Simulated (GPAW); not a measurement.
# wurtzite (GaN)₁₋ₓ(InN)ₓ at x = 0.25: the N K absorption edge, part 3 of 3

Aim: the N K edge in wurtzite (GaN)₁₋ₓ(InN)ₓ at x = 0.25, one member of a composition series.

GPAW 26.7.0; X-ray absorption from dipole matrix elements to empty bands, plane-wave PAW LDA.

So far. Step 5 (Spectrum with XCH, N atom 2): Main maxima below 24 eV (height): 5.3 eV (3.21) and 22.3 eV (1.04). A K edge sees empty p states on the absorber. Step 5 (Spectrum with XCH, N atom 2): The total-energy difference is 402.33 eV. One term is added: -7.76 eV, since the hole is spin-paired here and a spin-polarised one costs that much less in the free atom (computed apart). The photon energy is then 394.57 eV.

## 7. Spectrum with XCH, Ga atom 5

The holes are 5.3 Å apart. The excited electron is kept in the cell, where it fills the lowest empty states and screens the hole. After the field has converged, empty bands are computed with the density fixed and the dipole matrix elements are summed.

The absorber has 1 N at 1.96 Å and 3 N at 1.99 Å (tetrahedral).

xas.py

```python
import numpy as np
from ase import Atoms
from ase.parallel import parprint, paropen
from gpaw import GPAW, PW, FermiDirac, Mixer, MixerDif, setup_paths
from gpaw.test import gen
setup_paths.insert(0, '.')
gen('Ga', name='fch1s', xcname='LDA', corehole=(1, 0, 1), write_xml=True)
from gpaw.mpi import world
world.barrier()

atoms = Atoms('GaNInNGaNGaNGaNGaNGaNInN',
    cell=[[6.556, 0, 0],
     [0, 5.677663, 0],
     [0, 0, 5.3145]],
    scaled_positions=[[0.0048604, 0.9959135, 0.999739],
     [0.0023072, 0.3340881, 0.0990402],
     [0.0068496, 0.332908, 0.5019253],
     [0.0146742, 0.9846891, 0.6343463],
     [0.2550297, 0.5050854, 0.0014165],
     [0.2524386, 0.8336412, 0.1300411],
     [0.2557548, 0.8342755, 0.5025995],
     [0.2661809, 0.5147329, 0.6328695],
     [0.4955849, 0.0052752, 0.0014349],
     [0.4982865, 0.3337797, 0.1301004],
     [0.4951579, 0.3343255, 0.5025804],
     [0.4845318, 0.0147972, 0.6329217],
     [0.7458253, 0.4959355, 0.9997229],
     [0.7481755, 0.8341572, 0.0991467],
     [0.7439792, 0.833003, 0.5018525],
     [0.7362555, 0.484749, 0.6343451]],
    pbc=True)
atoms.calc = calc = GPAW(legacy_gpaw=True, mode=PW(500, force_complex_dtype=True), xc='LDA', setups={4: 'fch1s'},
    kpts={'size': (3, 3, 3), 'gamma': True}, occupations=FermiDirac(0.04),
    charge=-1, mixer=Mixer(0.1, 5, 50), maxiter=150,
    convergence={'density': 0.0001, 'eigenstates': 1e-6}, txt='scf.txt')
energy = atoms.get_potential_energy() + calc.get_reference_energy()
ef = calc.get_fermi_level()
out = dict(energy=energy, fermi=ef, forces=atoms.get_forces().tolist())
parprint(f'all-electron energy {energy:.4f} eV, Fermi level {ef:.4f} eV')
ev = np.array([[calc.get_eigenvalues(k, s) for k in range(len(calc.get_ibz_k_points()))] for s in range(calc.get_number_of_spins())])
out['homo'], out['lumo'], out['counts'] = ev[ev < ef].max(), ev[ev > ef].min(), sorted(set((ev < ef).sum((0, 2)).tolist()))
out['filled'] = (ev[:, 0] < ef).sum(1).tolist()

from ase.units import Ha
from gpaw.xas import dipole_matrix_elements
nb = int(calc.get_number_of_electrons() / 2) + 103
top, nb = nb, nb + 8 + nb // 12
nscf = calc.fixed_density(kpts={'size': (4, 4, 4), 'gamma': True}, nbands=nb,
    convergence={'bands': top, 'eigenstates': 5e-3}, maxiter=60, txt='nscf.txt')
cell = atoms.cell.array
ops = [cell.T @ U.T @ np.linalg.inv(cell.T) for U in nscf.wfs.kd.symmetry.op_scc]
filled = [42]  # bands filled in the ground state, by spin
E = np.arange(-6, 30, 0.1)
fwhm = np.interp(E, [4, 25], [1.82, 3.5])
Y, X, zero, highest = 0, 0, 1e9, 1e9
for spin in range(nscf.get_number_of_spins()):
    wfs = nscf.wfs
    mine = wfs.bd.get_slice()  # this rank's bands
    A = dipole_matrix_elements(wfs.setups[4])
    eps = np.zeros((wfs.kd.nibzkpts, nb))
    d = np.zeros((3, A.shape[1], wfs.kd.nibzkpts, nb), complex)
    for kpt in wfs.kpt_u:
        if kpt.s == spin and 4 in kpt.P_ani:
            eps[kpt.k, mine] = kpt.eps_n * Ha
            d[:, :, kpt.k, mine] = (kpt.weight * wfs.nspins / 2) ** 0.5 * np.inner(A, kpt.P_ani[4])
    world.sum(eps)
    world.sum(d)
    T = np.einsum('amkn,bmkn->abkn', d, d.conj()).real
    T = sum(np.einsum('ai,ijkn,bj->abkn', R, T, R) for R in ops) / len(ops)
    empty = np.ones_like(eps, bool) & (np.arange(nb) >= filled[spin])
    zero, highest = min(zero, eps[empty].min()), min(highest, eps[:, top - 1].min())
    lines = [(eps, T, empty)] if spin == 0 else lines + [(eps, T, empty)]
for eps, T, empty in lines:
    f = np.einsum('aakn->akn', T).reshape(3, -1)
    x = eps.ravel() - zero
    w = np.interp(x, E, fwhm) / 2.35482
    g = np.exp(-0.5 * ((E[:, None] - x) / w) ** 2) / (w * (2 * np.pi) ** 0.5)
    Y = Y + (f * empty.ravel()) @ g.T
    X = X + (f * ~empty.ravel()) @ g.T
out.update(E=E.round(2).tolist(), xas=Y.tolist(), xes=X.tolist(), zero=zero, valid=highest - zero, nk=len(eps), nb=nb)
for i in range(0, len(E), 10):
    parprint(f'{E[i]:7.2f}', *(f'{v:10.3e}' for v in Y[:, i]))
import json
with paropen('out.json', 'w') as f:
    json.dump(out, f)
```

Started as:

```bash
OMP_NUM_THREADS=1 mpirun -n 4 gpaw python xas.py
```

Numbers of over 12 decimals in the logs are rounded to 6 here.

The program printed:

```text
Input parameters:
  charge: -1
  convergence: {density: 0.0001,
                eigenstates: 1e-06}
  kpts: {gamma: True,
         size: (3, 3, 3)}
  maxiter: 150
  mixer: {backend: pulay,
          beta: 0.1,
          method: separate,
          nmaxold: 5,
          weight: 50}
  mode: {ecut: 500.0,
         force_complex_dtype: True,
         name: pw}
  occupations: {fixmagmom: False,
[...]
*p    :     0.576803
*d    :     0.000000
--------------------------------

Diagonalizing with gridspacing h=0.050

state   all-electron     PAW
-------------------------------
4s:      -0.729245    -0.729478
4p:      -0.423197    -0.423398
*d:                   -0.111370
*f:                   -0.021469
-------------------------------
all-electron energy -638005.1368 eV, Fermi level 9.4502 eV
[...]
28.00  1.161e-07  1.323e-07  1.101e-07
  29.00  1.136e-07  1.329e-07  9.986e-08
[key lines of the parts left out:]
Converged after 15 iterations.
Dipole moment: (-10.041358, 5.394023, -8.055333) |e|*Ang
Free energy:   -110.794814
Fermi level: 9.45018
```

Run time: 67 s. Hardware: 4 MPI ranks of INTEL XEON PLATINUM 8581C at 2.30GHz (Emerald Rapids), shared host; peak memory 0.52 GiB; 4.4 min of CPU time.

The Ga K spectrum, Ga atom 5, excited-electron core hole (neutral cell) (energy from the bottom of the conduction band, which holds the excited electron; intensity scaled to a mean of 1 over the first 20 eV):

```csv
E (eV),isotropic,ε ∥ x,ε ∥ y,ε ∥ z
-2.00,0.00,0.00,0.00,0.00
-1.25,0.00,0.00,0.00,0.00
-0.50,0.00,0.00,0.00,0.00
0.25,0.01,0.01,0.01,0.01
1.00,0.04,0.04,0.04,0.04
1.75,0.19,0.21,0.19,0.18
2.50,0.56,0.59,0.56,0.51
3.25,0.97,0.98,0.97,0.96
4.00,1.15,1.14,1.11,1.21
4.75,1.14,1.08,1.05,1.28
5.50,1.20,1.06,1.07,1.47
6.25,1.41,1.28,1.28,1.67
7.00,1.72,1.71,1.72,1.71
7.75,2.00,2.22,2.22,1.58
8.50,1.96,2.31,2.28,1.28
9.25,1.59,1.88,1.85,1.03
10.00,1.26,1.35,1.38,1.04
10.75,1.12,1.04,1.10,1.20
11.50,1.01,0.86,0.90,1.26
12.25,0.85,0.70,0.73,1.12
13.00,0.69,0.57,0.60,0.90
13.75,0.60,0.51,0.54,0.77
14.50,0.59,0.51,0.53,0.74
15.25,0.66,0.58,0.59,0.81
16.00,0.78,0.71,0.70,0.94
16.75,0.93,0.87,0.84,1.08
17.50,1.06,1.04,0.99,1.16
18.25,1.12,1.15,1.12,1.11
19.00,1.09,1.15,1.16,0.96
19.75,0.99,1.06,1.10,0.82
20.50,0.90,0.95,0.99,0.74
21.25,0.83,0.88,0.88,0.72
22.00,0.78,0.83,0.79,0.71
22.75,0.74,0.79,0.72,0.72
23.50,0.72,0.74,0.67,0.76
24.25,0.71,0.69,0.64,0.81
25.00,0.71,0.65,0.63,0.84
25.75,0.71,0.64,0.65,0.83
```

Main maxima below 25 eV (height): 8.0 eV (2.04) and 18.4 eV (1.13). 

The energy difference (zero at 10382 eV) isn't read as a photon energy: for so heavy an absorber the terms left out (the hole's spin, the functional's error) amount to tens of eV or more.

## 8. Outcome

- absorber and edge: N K, atom 2 of the ground-state input (counted from 1)
- surroundings: 3 Ga at 1.99 Å and 1 In at 2.14 Å (distorted tetrahedral)
- highest intensity below 16 eV: 5.3 eV above the zero, height 3.21
- photon energy of the zero, with the added terms: 394.6 eV (raw 402.3 eV; LDA puts this hole about 4 eV below PBE, itself good to a few eV)

The N K edge of atom 2, with 3 Ga at 1.99 Å and 1 In at 2.14 Å (distorted tetrahedral), has its highest intensity of the first 16 eV at 5.3 eV above the zero, near 400 eV in photon energy (LDA puts this hole about 4 eV below PBE, itself good to a few eV), 3.2 times the mean level of the first 20 eV (Gaussian full width 0.9 eV up to 4 eV, rising linearly to 3.5 eV at 25 eV). At the N K edge of atom 2 polarisation matters most near 5.1 eV, where the curves differ by 2.2 on this scale. The holes are only 5.3 Å apart, so the shape is probably not converged with cell size; no larger cell was run here. The mesh is coarse (0.30 Å⁻¹ between points), so small maxima may be mesh ripples.

[Banner, clock and machine lines of the logs are left out without a mark of their own.]

[Logs are printed without paths, hosts, clocks, repeated set-up lines and the standing remarks that a program may print on its own settings, such as how far it seeks lower states.]

[Hosts, paths, dates, database ids (printed as entryN), source tags and the programs' standing remarks are cut or masked in the printed files.]

[Lists of maxima count a maximum above −3 eV only where it reaches 4 % of the highest in the window and stands out from its surroundings by 2 % of it (1.5 % where it reaches 55 %); shoulders and weaker maxima are passed over, and of the rest the first, up to two pre-edge ones and the few strongest are named.]
